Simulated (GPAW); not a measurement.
# N K-edge XANES of wurtzite (GaN)₁₋ₓ(AlN)ₓ at x = 1

What does the N K edge look like in wurtzite (GaN)₁₋ₓ(AlN)ₓ at x = 1?

Program: GPAW 26.7.0. Level of theory: X-ray absorption from dipole matrix elements to empty bands, plane-wave PAW revPBE. Results are calculated unless marked as measured.

This is a report of a sequence of runs, with most program output left out.

### 1. The starting structure

It takes space group P6_3mc (No. 186, hexagonal). Conventional cell: a = 3.112 Å, b = 3.112 Å, c = 4.982 Å, α = 90.00°, β = 90.00°, γ = 120.00°. Nearest to Al lie 4 N at 1.89 Å. Nearest to N lie 4 Al at 1.89 Å. 16-atom wurtzite cell, 8 of 8 Ga sites taken by Al at random, lattice constants typed for the ends and interpolated (Vegard). Farther neighbours and most contacts between anions are not listed.

Coordinates:

```xyz
16
Lattice="6.2240 0.0000 0.0000 0.0000 5.3901 0.0000 0.0000 0.0000 4.9820" Properties=species:S:1:pos:R:3 pbc="T T T"
Al    0.0000    0.0000    0.0000
N     0.0000    1.7967    0.5975
Al    0.0000    1.7967    2.4910
N     0.0000    0.0000    3.0885
Al    1.5560    2.6951    0.0000
N     1.5560    4.4918    0.5975
Al    1.5560    4.4918    2.4910
N     1.5560    2.6951    3.0885
Al    3.1120    0.0000    0.0000
N     3.1120    1.7967    0.5975
Al    3.1120    1.7967    2.4910
N     3.1120    0.0000    3.0885
Al    4.6680    2.6951    0.0000
N     4.6680    4.4918    0.5975
Al    4.6680    4.4918    2.4910
N     4.6680    2.6951    3.0885
```

### 2. Relaxation

The cell was built by hand, so its atoms are relaxed first: near-edge features follow bond lengths closely.

Input file relax.py:

```python
import numpy as np
from ase import Atoms
from ase.parallel import parprint, paropen
from gpaw import GPAW, PW, FermiDirac, Mixer, MixerDif, setup_paths
from ase.optimize import BFGS

atoms = Atoms('AlNAlNAlNAlNAlNAlNAlNAlN',
    cell=[[6.224, 0, 0],
     [0, 5.390142, 0],
     [0, 0, 4.982]],
    scaled_positions=[[0, 0, 0],
     [0, 0.333333, 0.119938],
     [0, 0.333333, 0.5],
     [0, 0, 0.619938],
     [0.25, 0.5, 0],
     [0.25, 0.833333, 0.119938],
     [0.25, 0.833333, 0.5],
     [0.25, 0.5, 0.619938],
     [0.5, 0, 0],
     [0.5, 0.333333, 0.119938],
     [0.5, 0.333333, 0.5],
     [0.5, 0, 0.619938],
     [0.75, 0.5, 0],
     [0.75, 0.833333, 0.119938],
     [0.75, 0.833333, 0.5],
     [0.75, 0.5, 0.619938]],
    pbc=True)
atoms.calc = GPAW(legacy_gpaw=True, mode=PW(500, force_complex_dtype=True), xc='revPBE', setups={},
    kpts={'size': (3, 3, 4), 'gamma': True}, occupations=FermiDirac(0.08),
    charge=0, mixer=Mixer(0.1, 5, 50), maxiter=150,
    convergence={'density': 0.0001, 'eigenstates': 1e-6}, txt='relax.txt')
steps = []
opt = BFGS(atoms, logfile='-')
opt.attach(lambda: steps.append([atoms.get_potential_energy(), float(np.linalg.norm(atoms.get_forces(), axis=1).max())]))
done = opt.run(fmax=0.05, steps=30)
out = dict(done=bool(done), steps=steps, frac=atoms.get_scaled_positions().tolist())
import json
with paropen('out.json', 'w') as f:
    json.dump(out, f)
```

On the command line:

```console
$ OMP_NUM_THREADS=1 mpirun -n 4 gpaw python relax.py
```

Elapsed: 24 s, on 4 MPI ranks of Intel Xeon Platinum 8488C (Sapphire Rapids), shared host; peak memory 0.28 GiB.

In 2 steps the energy fell by 5 meV (energies extrapolated to zero smearing) and the largest force to 0.020 eV/Å. Atom 2 (N; the text counts from 1, the script from 0) is among those that moved most, by 0.01 Å.

### 3. Ground state of the crystal

A plain self-consistent run shows whether there is a gap, which decides the set-up of the core-hole run.

Input file scf.py:

```python
import numpy as np
from ase import Atoms
from ase.parallel import parprint, paropen
from gpaw import GPAW, PW, FermiDirac, Mixer, MixerDif, setup_paths
from gpaw.test import gen
setup_paths.insert(0, '.')
gen('N', name='nch1s', xcname='revPBE', corehole=(1, 0, 0), write_xml=True)
from gpaw.mpi import world
world.barrier()

atoms = Atoms('AlNAlNAlNAlNAlNAlNAlNAlN',
    cell=[[6.224, 0, 0],
     [0, 5.390142, 0],
     [0, 0, 4.982]],
    scaled_positions=[[0, 0.9999671, 0.0009807],
     [0, 0.3331804, 0.1189012],
     [0, 0.3333419, 0.5009398],
     [0, 0.0000375, 0.6190182],
     [0.2499991, 0.4999725, 0.0009773],
     [0.2500191, 0.8331778, 0.118902],
     [0.2499991, 0.8333361, 0.5009363],
     [0.2500192, 0.5000397, 0.6190193],
     [0.5, 0.9999781, 0.0009737],
     [0.5, 0.3331775, 0.118902],
     [0.5, 0.333331, 0.5009327],
     [0.5, 0.0000408, 0.6190186],
     [0.7500009, 0.4999725, 0.0009773],
     [0.7499809, 0.8331778, 0.118902],
     [0.7500009, 0.8333361, 0.5009363],
     [0.7499808, 0.5000397, 0.6190193]],
    pbc=True)
atoms.calc = calc = GPAW(legacy_gpaw=True, mode=PW(500, force_complex_dtype=True), xc='revPBE', setups={1: 'nch1s'},
    kpts={'size': (4, 5, 5), 'gamma': True}, occupations=FermiDirac(0.05),
    charge=0, mixer=Mixer(0.1, 5, 50), maxiter=150,
    convergence={'density': 0.0001, 'eigenstates': 1e-6}, txt='scf.txt')
energy = atoms.get_potential_energy() + calc.get_reference_energy()
ef = calc.get_fermi_level()
out = dict(energy=energy, fermi=ef, forces=atoms.get_forces().tolist())
parprint(f'all-electron energy {energy:.4f} eV, Fermi level {ef:.4f} eV')
ev = np.array([[calc.get_eigenvalues(k, s) for k in range(len(calc.get_ibz_k_points()))] for s in range(calc.get_number_of_spins())])
out['homo'], out['lumo'], out['counts'] = ev[ev < ef].max(), ev[ev > ef].min(), sorted(set((ev < ef).sum((0, 2)).tolist()))
out['filled'] = (ev[:, 0] < ef).sum(1).tolist()
import json
with paropen('out.json', 'w') as f:
    json.dump(out, f)
```

On the command line:

```console
$ OMP_NUM_THREADS=1 mpirun -n 4 gpaw python scf.py
```

It took 32 s on 4 MPI ranks; peak memory 0.3 GiB; 2.1 min of CPU time.

The mesh shows a gap of 4.12 eV. The excited electron is kept all the same, so that all members of the series, with or without a gap, are treated alike.

### 4. Reference energy of the cell

The photon energy needs a difference of total energies, so the cell and mesh of the coming hole run are first run without a hole.

scf.py, as its differences from that of step 3:

```diff
@@ -32,3 +32,3 @@
 atoms.calc = calc = GPAW(legacy_gpaw=True, mode=PW(500, force_complex_dtype=True), xc='revPBE', setups={1: 'nch1s'},
-    kpts={'size': (4, 5, 5), 'gamma': True}, occupations=FermiDirac(0.05),
+    kpts={'size': (3, 3, 3), 'gamma': True}, occupations=FermiDirac(0.02),
     charge=0, mixer=Mixer(0.1, 5, 50), maxiter=150,
```

Wall time 12 s (4 MPI ranks); peak memory 0.23 GiB; 47 s of CPU time.

Reference energy: -64820.453 eV with the cores included.

### 5. Spectrum with XCH, N atom 2

The holes are 5.0 Å apart. In GPAW the data set carries the hole's charge, so charge=0 means a charged cell and charge=-1 a neutral one. The excited electron is kept in the cell, where it fills the lowest empty states and screens the hole. After the field has converged, empty bands are computed with the density fixed and the dipole matrix elements are summed.

The absorber has 3 Al at 1.89 Å and 1 Al at 1.90 Å (tetrahedral).

Input file xas.py:

```python
import numpy as np
from ase import Atoms
from ase.parallel import parprint, paropen
from gpaw import GPAW, PW, FermiDirac, Mixer, MixerDif, setup_paths
from gpaw.test import gen
setup_paths.insert(0, '.')
gen('N', name='fch1s', xcname='revPBE', corehole=(1, 0, 1), write_xml=True)
from gpaw.mpi import world
world.barrier()

atoms = Atoms('AlNAlNAlNAlNAlNAlNAlNAlN',
    cell=[[6.224, 0, 0],
     [0, 5.390142, 0],
     [0, 0, 4.982]],
    scaled_positions=[[0, 0.9999671, 0.0009807],
     [0, 0.3331804, 0.1189012],
     [0, 0.3333419, 0.5009398],
     [0, 0.0000375, 0.6190182],
     [0.2499991, 0.4999725, 0.0009773],
     [0.2500191, 0.8331778, 0.118902],
     [0.2499991, 0.8333361, 0.5009363],
     [0.2500192, 0.5000397, 0.6190193],
     [0.5, 0.9999781, 0.0009737],
     [0.5, 0.3331775, 0.118902],
     [0.5, 0.333331, 0.5009327],
     [0.5, 0.0000408, 0.6190186],
     [0.7500009, 0.4999725, 0.0009773],
     [0.7499809, 0.8331778, 0.118902],
     [0.7500009, 0.8333361, 0.5009363],
     [0.7499808, 0.5000397, 0.6190193]],
    pbc=True)
atoms.calc = calc = GPAW(legacy_gpaw=True, mode=PW(500, force_complex_dtype=True), xc='revPBE', setups={1: 'fch1s'},
    kpts={'size': (3, 3, 3), 'gamma': True}, occupations=FermiDirac(0.04),
    charge=-1, mixer=Mixer(0.1, 5, 50), maxiter=150,
    convergence={'density': 0.0001, 'eigenstates': 1e-6}, txt='scf.txt')
energy = atoms.get_potential_energy() + calc.get_reference_energy()
ef = calc.get_fermi_level()
out = dict(energy=energy, fermi=ef, forces=atoms.get_forces().tolist())
parprint(f'all-electron energy {energy:.4f} eV, Fermi level {ef:.4f} eV')
ev = np.array([[calc.get_eigenvalues(k, s) for k in range(len(calc.get_ibz_k_points()))] for s in range(calc.get_number_of_spins())])
out['homo'], out['lumo'], out['counts'] = ev[ev < ef].max(), ev[ev > ef].min(), sorted(set((ev < ef).sum((0, 2)).tolist()))
out['filled'] = (ev[:, 0] < ef).sum(1).tolist()

from ase.units import Ha
from gpaw.xas import dipole_matrix_elements
nb = int(calc.get_number_of_electrons() / 2) + 87
top, nb = nb, nb + 8 + nb // 12
nscf = calc.fixed_density(kpts={'size': (4, 4, 5), 'gamma': True}, nbands=nb,
    convergence={'bands': top, 'eigenstates': 5e-3}, maxiter=60, txt='nscf.txt')
cell = atoms.cell.array
ops = [cell.T @ U.T @ np.linalg.inv(cell.T) for U in nscf.wfs.kd.symmetry.op_scc]
filled = [32]  # bands filled in the ground state, by spin
E = np.arange(-6, 30, 0.1)
fwhm = np.interp(E, [4, 25], [0.9, 3.5])
Y, X, zero, highest = 0, 0, 1e9, 1e9
for spin in range(nscf.get_number_of_spins()):
    wfs = nscf.wfs
    mine = wfs.bd.get_slice()  # this rank's bands
    A = dipole_matrix_elements(wfs.setups[1])
    eps = np.zeros((wfs.kd.nibzkpts, nb))
    d = np.zeros((3, A.shape[1], wfs.kd.nibzkpts, nb), complex)
    for kpt in wfs.kpt_u:
        if kpt.s == spin and 1 in kpt.P_ani:
            eps[kpt.k, mine] = kpt.eps_n * Ha
            d[:, :, kpt.k, mine] = (kpt.weight * wfs.nspins / 2) ** 0.5 * np.inner(A, kpt.P_ani[1])
    world.sum(eps)
    world.sum(d)
    T = np.einsum('amkn,bmkn->abkn', d, d.conj()).real
    T = sum(np.einsum('ai,ijkn,bj->abkn', R, T, R) for R in ops) / len(ops)
    empty = np.ones_like(eps, bool) & (np.arange(nb) >= filled[spin])
    zero, highest = min(zero, eps[empty].min()), min(highest, eps[:, top - 1].min())
    lines = [(eps, T, empty)] if spin == 0 else lines + [(eps, T, empty)]
for eps, T, empty in lines:
    f = np.einsum('aakn->akn', T).reshape(3, -1)
    x = eps.ravel() - zero
    w = np.interp(x, E, fwhm) / 2.35482
    g = np.exp(-0.5 * ((E[:, None] - x) / w) ** 2) / (w * (2 * np.pi) ** 0.5)
    Y = Y + (f * empty.ravel()) @ g.T
    X = X + (f * ~empty.ravel()) @ g.T
out.update(E=E.round(2).tolist(), xas=Y.tolist(), xes=X.tolist(), zero=zero, valid=highest - zero, nk=len(eps), nb=nb)
for i in range(0, len(E), 10):
    parprint(f'{E[i]:7.2f}', *(f'{v:10.3e}' for v in Y[:, i]))
import json
with paropen('out.json', 'w') as f:
    json.dump(out, f)
```

On the command line:

```console
$ OMP_NUM_THREADS=1 mpirun -n 4 gpaw python xas.py
```

It took 72 s on 4 MPI ranks; peak memory 0.4 GiB; 4.8 min of CPU time.

The N K spectrum, N atom 2, excited-electron core hole (neutral cell) (energy from the bottom of the conduction band, which holds the excited electron; intensity scaled to a mean of 1 over the first 20 eV; polarised curves are means over the symmetry-equivalent atoms):

| E (eV) | isotropic | ε ⊥ c | ε ∥ c |
| --- | --- | --- | --- |
| -2.0 | 0.00 | 0.00 | 0.00 |
| -1.0 | 0.00 | 0.00 | 0.00 |
| 0.0 | 0.00 | 0.01 | 0.00 |
| 1.0 | 0.20 | 0.20 | 0.21 |
| 2.0 | 1.62 | 1.55 | 1.74 |
| 3.0 | 1.60 | 1.53 | 1.75 |
| 4.0 | 1.38 | 1.50 | 1.12 |
| 5.0 | 2.24 | 2.46 | 1.78 |
| 6.0 | 1.64 | 1.65 | 1.63 |
| 7.0 | 1.91 | 1.65 | 2.43 |
| 8.0 | 1.70 | 1.57 | 1.97 |
| 9.0 | 0.82 | 0.91 | 0.64 |
| 10.0 | 0.58 | 0.72 | 0.32 |
| 11.0 | 0.68 | 0.76 | 0.53 |
| 12.0 | 0.62 | 0.58 | 0.69 |
| 13.0 | 0.43 | 0.38 | 0.54 |
| 14.0 | 0.41 | 0.39 | 0.45 |
| 15.0 | 0.49 | 0.49 | 0.49 |
| 16.0 | 0.52 | 0.50 | 0.57 |
| 17.0 | 0.64 | 0.60 | 0.73 |
| 18.0 | 0.87 | 0.85 | 0.91 |
| 19.0 | 1.05 | 1.08 | 0.99 |
| 20.0 | 1.14 | 1.21 | 1.01 |
| 21.0 | 1.19 | 1.26 | 1.04 |
| 22.0 | 1.16 | 1.21 | 1.07 |
| 23.0 | 1.02 | 1.01 | 1.05 |
| 24.0 | 0.84 | 0.77 | 0.96 |

Main maxima below 23 eV (height): 2.4 eV (1.97), 5.1 eV (2.24), 7.4 eV (2.07), 11.2 eV (0.69) and 21.3 eV (1.19). A K edge sees empty p states on the absorber.

The total-energy difference is 407.61 eV. One term is added: -7.82 eV, since the hole is spin-paired here and a spin-polarised one costs that much less in the free atom (computed apart). The photon energy is then 399.79 eV. The functional leaves an error of a few eV in such absolute values.

### 6. Results

- absorber and edge: N K, atom 2 of the ground-state input (counted from 1)
- surroundings: 3 Al at 1.89 Å and 1 Al at 1.90 Å (tetrahedral)
- highest intensity below 16 eV: 5.1 eV above the zero, height 2.24
- photon energy of the zero, with the added terms: 399.8 eV (raw 407.6 eV; uncertain by a few eV)

**Reading.** The N K edge of atom 2, with 3 Al at 1.89 Å and 1 Al at 1.90 Å (tetrahedral), has its highest intensity of the first 16 eV at 5.1 eV above the zero, near 405 eV in photon energy (uncertain by a few eV), 2.2 times the mean level of the first 20 eV (Gaussian full width 0.9 eV up to 4 eV, rising linearly to 3.5 eV at 25 eV). At the N K edge of atom 2 polarisation matters most near 4.7 eV, where the curves differ by 0.9 on this scale. The holes are only 5.0 Å apart, so the shape is probably not converged with cell size; no larger cell was run here. The mesh is coarse (0.29 Å⁻¹ between points), so small maxima may be mesh ripples.

[Logs are printed without paths, hosts, clocks, repeated set-up lines and the standing remarks that a program may print on its own settings, such as how far it seeks lower states.]

[Hosts, paths, dates, database ids (printed as entryN), source tags and the programs' standing remarks are cut or masked in the printed files.]

[Lists of maxima count a maximum above −3 eV only where it reaches 4 % of the highest in the window and stands out from its surroundings by 2 % of it (1.5 % where it reaches 55 %); shoulders and weaker maxima are passed over, and of the rest the first, up to two pre-edge ones and the few strongest are named.]
